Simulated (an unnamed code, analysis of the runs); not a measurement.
# linear Li chain: one bond drawn out, part 3 of 4

Aim: how does the conductance of a linear Li chain fall as one bond is opened?

unnamed code; DFT revPBE, plane waves, PAW; relaxation of a chain's period (the session's first sound run).

So far, conductance of the junction (G₀): step 4 (the open system, stretch of the bond -0.2 Å, k-mesh 1×1×4) 0.996; step 5 (stretch of the bond 0.3 Å) 0.990. Also conductance of the lead as this run defines it (G₀): step 3 (bands of the perfect wire) 1.000.

### Step 6. Conductance and thermopower from T(E)

This step: Landauer integrals over the computed T(E), interpolated linearly between its energies (analysis of the runs above).

Conductance and thermopower are moments of T(E) over the thermal window; sliding the window along E stands for a gate that leaves T(E) rigid.

This step gave:

```
conductance at 300 K, interpolated from T(E) : 0.9903 G₀
thermopower at 300 K                         : -0.007855 μV/K
Lorenz number over L0                        : 0.9989
```

T(E) held rigid; rough near sharp steps of T(E). Conductance at 300 K against shift of the leads' level:

shift of the leads' level (eV), log10 conductance at 300 K (G₀) and a bar from the least value:
```
    -0.85       -1.7 ########
    -0.75       -0.4 #########################
    -0.60        0.0 ##############################
    -0.50        0.0 ##############################
    -0.40        0.0 ##############################
    -0.30        0.0 ##############################
    -0.15        0.0 ##############################
    -0.05        0.0 ##############################
     0.05        0.0 ##############################
     0.20        0.0 ##############################
     0.30        0.0 ##############################
     0.40        0.0 ##############################
     0.50        0.0 ##############################
     0.65        0.0 ##############################
     0.75        0.0 ##############################
     0.85        0.0 ##############################
     1.00        0.0 ##############################
     1.10        0.0 ##############################
     1.20        0.0 ##############################
     1.30        0.0 ##############################
     1.45       -1.2 ##############
     1.65       -2.3
```

T(E) held rigid; rough near sharp steps of T(E). Table of thermopower at 300 K by shift of the leads' level:

shift of the leads' level (eV), thermopower at 300 K (μV/K) and a bar from the least value:
```
    -0.85       -397 ######
    -0.75       -117 ###############
    -0.60         -6 ###################
    -0.50         -1 ###################
    -0.40         -1 ###################
    -0.30         -1 ###################
    -0.15          0 ###################
    -0.05          0 ###################
     0.05          0 ###################
     0.20          0 ###################
     0.30          0 ###################
     0.40          0 ###################
     0.50          0 ###################
     0.65          0 ###################
     0.75          0 ###################
     0.85          0 ###################
     1.00          0 ###################
     1.10          0 ###################
     1.20          1 ###################
     1.30         19 ####################
     1.45        320 ##############################
     1.65       -568
```

The two levels move by half the bias each and T(E) is held rigid. Current from the zero-bias T(E) against bias:

```
bias (V)  current from the zero-bias T(E) (μA)
   0.000                                     0
   0.100                                  7.67
   0.200                                  15.3
   0.300                                  23.0
   0.400                                  30.7
   0.500                                  38.3
   0.600                                  45.9
   0.700                                  53.6
   0.800                                  61.2
   0.900                                  68.8
   1.000                                  76.3
   1.100                                  83.9
   1.200                                  91.3
   1.300                                  98.7
   1.400                                   106
   1.500                                   112
   1.600                                   117
   1.700                                   121
   1.800                                   125
   1.900                                   128
   2.000                                   132
```

By hand, Mott's formula: S = −(π²k²T/3e) d ln T/dE, and π²k²T/3e = 7.33 μV/K × eV at 300 K. The computed T is 0.990 at -0.075 eV and 0.990 at +0.065 eV, so d ln T/dE ≈ 7.9e-4 per eV and S ≈ -0.00576 μV/K, against -0.00785 from the integrals.

The thermopower is -0.00785 μV/K. The Lorenz ratio is 1.00, where the Wiedemann-Franz law gives 1. Moving the level by up to 0.1 eV either way gives -0.16 to 0.052 μV/K.

### Step 7. Transmission between the leads, stretch of the bond 0.7 Å, k-mesh 1×1×3

This step: DFT revPBE, plane waves, PAW; transmission of a junction in a chain (unnamed code).

The bond is now opened by 0.7 Å, the other bonds kept.

The cell differs from the one that the last finished run ended in (c 39.796 → 40.196 Å).

input.yaml reads:

```yaml
crystal:
  lattice:
    - [7.5, 0.0, 0.0]
    - [0.0, 7.5, 0.0]
    - [0.0, 0.0, 40.19553301]
  atoms:
    - { symbol: Li, position: [0.5, 0.5, 0.0] }
    - { symbol: Li, position: [0.5, 0.5, 0.075583472] }
    - { symbol: Li, position: [0.5, 0.5, 0.151166943] }
    - { symbol: Li, position: [0.5, 0.5, 0.226750415] }
    - { symbol: Li, position: [0.5, 0.5, 0.302333886] }
    - { symbol: Li, position: [0.5, 0.5, 0.377917358] }
    - { symbol: Li, position: [0.5, 0.5, 0.470915699] }
    - { symbol: Li, position: [0.5, 0.5, 0.546499171] }
    - { symbol: Li, position: [0.5, 0.5, 0.622082642] }
    - { symbol: Li, position: [0.5, 0.5, 0.697666114] }
    - { symbol: Li, position: [0.5, 0.5, 0.773249585] }
    - { symbol: Li, position: [0.5, 0.5, 0.848833057] }
    - { symbol: Li, position: [0.5, 0.5, 0.924416528] }
kpoints:
  mp_grid: { grid: [1, 1, 3] }
scf:
  occupations: { method: fermi_dirac, width: 0.05 }
hamiltonian:
  xc: revpbe
output:
  transmission:
    e_range: [-2, 2]
    de: 0.035
    kmesh: [1, 1]
    reduced_basis: true
    leads: [[12, 0]]
  dos: { projected: true, e_range: [-4, 3] }
  write_potential: true
  write_density: true
  volumetric_format: npy
```

Command:

```
$ dft run input.yaml --threads 4 --pin off --max-ram 8192MiB --backend cpu --events-out ev --progress --plain --runs-dir out
```

Numbers of over 12 decimals in the logs are rounded to 6 here.

Log:

```text
[...]
Crystal: 13 atoms, lattice volume = 2260.999 Å³
Basis set: ecut = 420 eV, 44215 PW (Γ)
Bands: 33, of which v1, the nominal top of the filled ones, is band 20 counted from 1 (19 counted from 0)
Symmetry: 16 space group operations
[...]
k-points: 2 of 3
[...]
basis      : 497 plane waves across, 50 finite elements along
  points     : 1, standing for a mesh of 1 x 1
[...]
filled         : 3.7 meV over the level at which it is neutral
    channels       : 1.000000e0 a spin
[...]
junction   : crystal 0 to crystal 0, -1.52 to 35.64 Å
    transmission   : 9.441136e-1 a spin
[...]
conductance    : 1.2992e14 S/m² at 300 K (1.2991e14 on every other energy)
[...]
resistance     : 4.3761e-4 Ω µm² beyond half of each lead's own
[key lines of the parts left out:]
SCF converged after 8 iterations
Free energy (F): -2656.682901 eV
Fermi energy:    -2.740847 eV
```

Run time: 22 s. Hardware: 4 threads of AMD EPYC 7R43, shared host; peak memory 1.6 GiB; 78 s of CPU time.

The conductance is 0.943 G₀, with 1 channel a spin open in the lead. The conductance is 0.95 times that of the last run that gave one. The lead's Hamiltonian steps by 2.3 meV, which the program lets pass, though it counts in the error estimate.

### Step 8. The open system, stretch of the bond 1.2 Å, k-mesh 1×1×3

The bond is now opened by 1.2 Å, the other bonds kept.

The cell differs from the one that the last finished run ended in (c 40.196 → 40.696 Å).

input.yaml, the sections that differ from step 7:

```yaml
crystal:
  lattice:
    - [7.5, 0.0, 0.0]
    - [0.0, 7.5, 0.0]
    - [0.0, 0.0, 40.69553301]
  atoms:
    - { symbol: Li, position: [0.5, 0.5, 0.0] }
    - { symbol: Li, position: [0.5, 0.5, 0.074654826] }
    - { symbol: Li, position: [0.5, 0.5, 0.149309651] }
    - { symbol: Li, position: [0.5, 0.5, 0.223964477] }
    - { symbol: Li, position: [0.5, 0.5, 0.298619303] }
    - { symbol: Li, position: [0.5, 0.5, 0.373274129] }
    - { symbol: Li, position: [0.5, 0.5, 0.47741622] }
    - { symbol: Li, position: [0.5, 0.5, 0.552071046] }
    - { symbol: Li, position: [0.5, 0.5, 0.626725871] }
    - { symbol: Li, position: [0.5, 0.5, 0.701380697] }
    - { symbol: Li, position: [0.5, 0.5, 0.776035523] }
    - { symbol: Li, position: [0.5, 0.5, 0.850690349] }
    - { symbol: Li, position: [0.5, 0.5, 0.925345174] }
# kpoints, scf, hamiltonian, output: as in step 7
```

Log:

```text
[...]
Crystal: 13 atoms, lattice volume = 2289.124 Å³
Basis set: ecut = 420 eV, 44849 PW (Γ)
Bands: 33, of which v1, the nominal top of the filled ones, is band 20 counted from 1 (19 counted from 0)
Symmetry: 16 space group operations
[...]
k-points: 2 of 3
[...]
basis      : 497 plane waves across, 51 finite elements along
  points     : 1, standing for a mesh of 1 x 1
[...]
filled         : 4.3 meV over the level at which it is neutral
    channels       : 1.000000e0 a spin
[...]
junction   : crystal 0 to crystal 0, -1.52 to 36.14 Å
    transmission   : 8.277956e-1 a spin
[...]
conductance    : 1.1366e14 S/m² at 300 K (1.1363e14 on every other energy)
[...]
resistance     : 1.5386e-3 Ω µm² beyond half of each lead's own
[key lines of the parts left out:]
SCF converged after 8 iterations
Free energy (F): -2656.596955 eV
Fermi energy:    -2.736551 eV
```

It took 22 s on 4 threads; peak memory 1.7 GiB.

Table of transmission, one spin by energy, zero at the Fermi level:

```
energy (eV)  transmission, one spin
     -2.000                       0
     -1.790                       0
     -1.615                       0
     -1.405                       0
     -1.195                       0
     -0.985                       0
     -0.810                       0
     -0.600                   0.431
     -0.390                   0.634
     -0.215                   0.762
     -0.005                   0.828
      0.205                   0.799
      0.415                   0.808
      0.590                   0.856
      0.800                   0.923
      1.010                   0.980
      1.150                   1.000
      1.185                   0.997
      1.395                       0
      1.605                       0
      1.815                   0.238
```

The conductance is 0.825 G₀, with 1 channel a spin open in the lead. The conductance is 0.87 times that of the last run that gave one. The lead's Hamiltonian steps by 4.2 meV, which the program lets pass, though it counts in the error estimate.

### Step 9. Transmission between the leads, stretch of the bond 1.8 Å, k-mesh 1×1×3

The bond is now opened by 1.8 Å, the other bonds kept.

The cell differs from the one that the last finished run ended in (c 40.696 → 41.296 Å).

input.yaml reads:

```yaml
crystal:
  lattice:
    - [7.5, 0.0, 0.0]
    - [0.0, 7.5, 0.0]
    - [0.0, 0.0, 41.29553301]
  atoms:
    - { symbol: Li, position: [0.5, 0.5, 0.0] }
    - { symbol: Li, position: [0.5, 0.5, 0.073570135] }
    - { symbol: Li, position: [0.5, 0.5, 0.147140269] }
    - { symbol: Li, position: [0.5, 0.5, 0.220710404] }
    - { symbol: Li, position: [0.5, 0.5, 0.294280539] }
    - { symbol: Li, position: [0.5, 0.5, 0.367850673] }
    - { symbol: Li, position: [0.5, 0.5, 0.485009057] }
    - { symbol: Li, position: [0.5, 0.5, 0.558579192] }
    - { symbol: Li, position: [0.5, 0.5, 0.632149327] }
    - { symbol: Li, position: [0.5, 0.5, 0.705719461] }
    - { symbol: Li, position: [0.5, 0.5, 0.779289596] }
    - { symbol: Li, position: [0.5, 0.5, 0.852859731] }
    - { symbol: Li, position: [0.5, 0.5, 0.926429865] }
kpoints:
  mp_grid: { grid: [1, 1, 3] }
scf:
  occupations: { method: fermi_dirac, width: 0.05 }
hamiltonian:
  xc: revpbe
output:
  transmission:
    e_range: [-2, 2]
    de: 0.035
    kmesh: [1, 1]
    reduced_basis: true
    leads: [[12, 0]]
  dos: { projected: true, e_range: [-4, 3] }
  write_potential: true
  write_density: true
  volumetric_format: npy
  elf: true
```

Log:

```text
[...]
Crystal: 13 atoms, lattice volume = 2322.874 Å³
Basis set: ecut = 420 eV, 45483 PW (Γ)
Bands: 33, of which v1, the nominal top of the filled ones, is band 20 counted from 1 (19 counted from 0)
Symmetry: 16 space group operations
[...]
k-points: 2 of 3
[...]
basis      : 497 plane waves across, 52 finite elements along
  points     : 1, standing for a mesh of 1 x 1
[...]
filled         : 4.2 meV over the level at which it is neutral
    channels       : 1.000000e0 a spin
[...]
junction   : crystal 0 to crystal 0, -1.52 to 36.74 Å
    transmission   : 6.190949e-1 a spin
[...]
conductance    : 8.4639e13 S/m² at 300 K (8.4593e13 on every other energy)
[...]
resistance     : 4.5552e-3 Ω µm² beyond half of each lead's own
[key lines of the parts left out:]
SCF converged after 9 iterations
Free energy (F): -2656.514596 eV
Fermi energy:    -2.729031 eV
```

Run time: 24 s. Hardware: 4 threads; peak memory 1.7 GiB.

Table of transmission, one spin by energy, zero at the Fermi level:

energy (eV), transmission, one spin and a bar:
```
   -2.000      0.000 
   -1.895      0.000 
   -1.790      0.000 
   -1.685      0.000 
   -1.615      0.000 
   -1.510      0.000 
   -1.405      0.000 
   -1.300      0.000 
   -1.195      0.000 
   -1.090      0.000 
   -0.985      0.000 
   -0.915      0.000 
   -0.810      0.000 
   -0.705      0.087 ###
   -0.600      0.206 ######
   -0.495      0.308 #########
   -0.390      0.371 ###########
   -0.285      0.451 ##############
   -0.215      0.518 ################
   -0.110      0.599 ##################
   -0.005      0.619 ###################
    0.100      0.595 ##################
    0.205      0.568 #################
    0.310      0.562 #################
    0.415      0.581 #################
    0.485      0.606 ##################
    0.590      0.656 ####################
    0.695      0.715 #####################
    0.800      0.777 #######################
    0.905      0.841 #########################
    1.010      0.908 ###########################
    1.115      0.970 #############################
    1.185      0.997 ##############################
    1.220      1.000 ##############################
    1.290      0.960 #############################
    1.395      0.000 
    1.500      0.000 
    1.605      0.000 
    1.710      0.000 
    1.815      0.108 ###
    1.885      0.410 ############
```

The conductance is 0.614 G₀, with 1 channel a spin open in the lead. The conductance is 0.74 times that of the last run that gave one. The lead's Hamiltonian steps by 6.0 meV, which the program lets pass, though it counts in the error estimate.

### Step 10. Conductance and thermopower from T(E)

This step: Landauer integrals over the computed T(E), interpolated linearly between its energies (analysis of the runs above).

This step gave:

* conductance at 300 K, interpolated from T(E): 0.6141 G₀
* thermopower at 300 K: 0.5619 μV/K
* Lorenz number over L0: 0.9790

T(E) held rigid; rough near sharp steps of T(E). Conductance at 300 K against shift of the leads' level:

```
shift of the leads' level (eV)  conductance at 300 K (G₀)
                        -0.800                    0.00775
                        -0.700                     0.0904
                        -0.600                      0.206
                        -0.450                      0.335
                        -0.350                      0.401
                        -0.250                      0.485
                        -0.150                      0.569
                        -0.050                      0.612
                         0.100                      0.595
                         0.200                      0.571
                         0.300                      0.564
                         0.400                      0.579
                         0.500                      0.614
                         0.600                      0.662
                         0.750                      0.747
                         0.850                      0.807
                         0.950                      0.870
                         1.050                      0.931
                         1.150                      0.980
                         1.300                      0.869
                         1.400                      0.231
                         1.500                    0.00697
```

T(E) held rigid; rough near sharp steps of T(E). Thermopower at 300 K against shift of the leads' level:

shift of the leads' level (eV), thermopower at 300 K (μV/K) and a bar from the least value:
```
   -0.800       -300 
   -0.700        -96 ########
   -0.600        -37 ##########
   -0.450        -15 ###########
   -0.350        -13 ###########
   -0.250        -14 ###########
   -0.150         -9 ###########
   -0.050         -2 ###########
    0.100          3 ###########
    0.200          2 ###########
    0.300         -1 ###########
    0.400         -3 ###########
    0.500         -5 ###########
    0.600         -6 ###########
    0.750         -6 ###########
    0.850         -6 ###########
    0.950         -5 ###########
    1.050         -5 ###########
    1.150         -2 ###########
    1.300         29 ############
    1.400        182 ##################
    1.500        491 ##############################
```

The two levels move by half the bias each and T(E) is held rigid. Table of current from the zero-bias T(E) by bias:

```
bias (V)  current from the zero-bias T(E) (μA)
   0.000                                     0
   0.100                                  4.75
   0.200                                  9.42
   0.300                                  14.0
   0.400                                  18.3
   0.500                                  22.5
   0.600                                  26.5
   0.700                                  30.3
   0.800                                  34.0
   0.900                                  37.6
   1.000                                  41.2
   1.100                                  44.7
   1.200                                  48.1
   1.300                                  51.4
   1.400                                  54.6
   1.500                                  57.7
   1.600                                  60.7
   1.700                                  63.8
   1.800                                  67.0
   1.900                                  70.3
   2.000                                  73.7
```

The thermopower is 0.562 μV/K. The Lorenz ratio is 0.98, where the Wiedemann-Franz law gives 1. Moving the level by up to 0.1 eV either way gives -5.3 to 3.1 μV/K.

### Step 11. Transmission, stretch of the bond 2.5 Å, k-mesh 1×1×3

This step: DFT revPBE, plane waves, PAW; transmission of a junction in a chain (unnamed code).

The bond is now opened by 2.5 Å, the other bonds kept.

The cell differs from the one that the last finished run ended in (c 41.296 → 41.996 Å).

input.yaml reads:

```yaml
crystal:
  lattice:
    - [7.5, 0.0, 0.0]
    - [0.0, 7.5, 0.0]
    - [0.0, 0.0, 41.99553301]
  atoms:
    - { symbol: Li, position: [0.5, 0.5, 0.0] }
    - { symbol: Li, position: [0.5, 0.5, 0.072343835] }
    - { symbol: Li, position: [0.5, 0.5, 0.144687671] }
    - { symbol: Li, position: [0.5, 0.5, 0.217031506] }
    - { symbol: Li, position: [0.5, 0.5, 0.289375341] }
    - { symbol: Li, position: [0.5, 0.5, 0.361719177] }
    - { symbol: Li, position: [0.5, 0.5, 0.493593153] }
    - { symbol: Li, position: [0.5, 0.5, 0.565936988] }
    - { symbol: Li, position: [0.5, 0.5, 0.638280823] }
    - { symbol: Li, position: [0.5, 0.5, 0.710624659] }
    - { symbol: Li, position: [0.5, 0.5, 0.782968494] }
    - { symbol: Li, position: [0.5, 0.5, 0.855312329] }
    - { symbol: Li, position: [0.5, 0.5, 0.927656165] }
kpoints:
  mp_grid: { grid: [1, 1, 3] }
scf:
  occupations: { method: fermi_dirac, width: 0.05 }
hamiltonian:
  xc: revpbe
output:
  transmission:
    e_range: [-2, 2]
    de: 0.035
    kmesh: [1, 1]
    reduced_basis: true
    leads: [[12, 0]]
  dos: { projected: true, e_range: [-4, 3] }
  write_potential: true
  write_density: true
  volumetric_format: npy
```

Log:

```text
[...]
Crystal: 13 atoms, lattice volume = 2362.249 Å³
Basis set: ecut = 420 eV, 46253 PW (Γ)
Bands: 33, of which v1, the nominal top of the filled ones, is band 20 counted from 1 (19 counted from 0)
Symmetry: 16 space group operations
[...]
k-points: 2 of 3
[...]
basis      : 497 plane waves across, 52 finite elements along
  points     : 1, standing for a mesh of 1 x 1
[...]
filled         : 4.2 meV over the level at which it is neutral
    channels       : 1.000000e0 a spin
[...]
junction   : crystal 0 to crystal 0, -1.52 to 37.44 Å
    transmission   : 3.454885e-1 a spin
[...]
conductance    : 4.6972e13 S/m² at 300 K (4.6927e13 on every other energy)
[...]
resistance     : 1.4030e-2 Ω µm² beyond half of each lead's own
[key lines of the parts left out:]
SCF converged after 9 iterations
Free energy (F): -2656.458224 eV
Fermi energy:    -2.719110 eV
```

Wall time 22 s (4 threads); peak memory 1.7 GiB; 76 s of CPU time.

The conductance is 0.341 G₀, with 1 channel a spin open in the lead. The conductance is 0.55 times that of the last run that gave one. The lead's Hamiltonian steps by 7.7 meV, which the program lets pass, though it counts in the error estimate.

(Part 3 of 4 ends here.)

[Logs are printed without paths, hosts, clocks, repeated set-up lines and the standing remarks that a program may print on its own settings, such as how far it seeks lower states.]

[Hosts, paths, dates, database ids (printed as entryN), source tags and the programs' standing remarks are cut or masked in the printed files.]
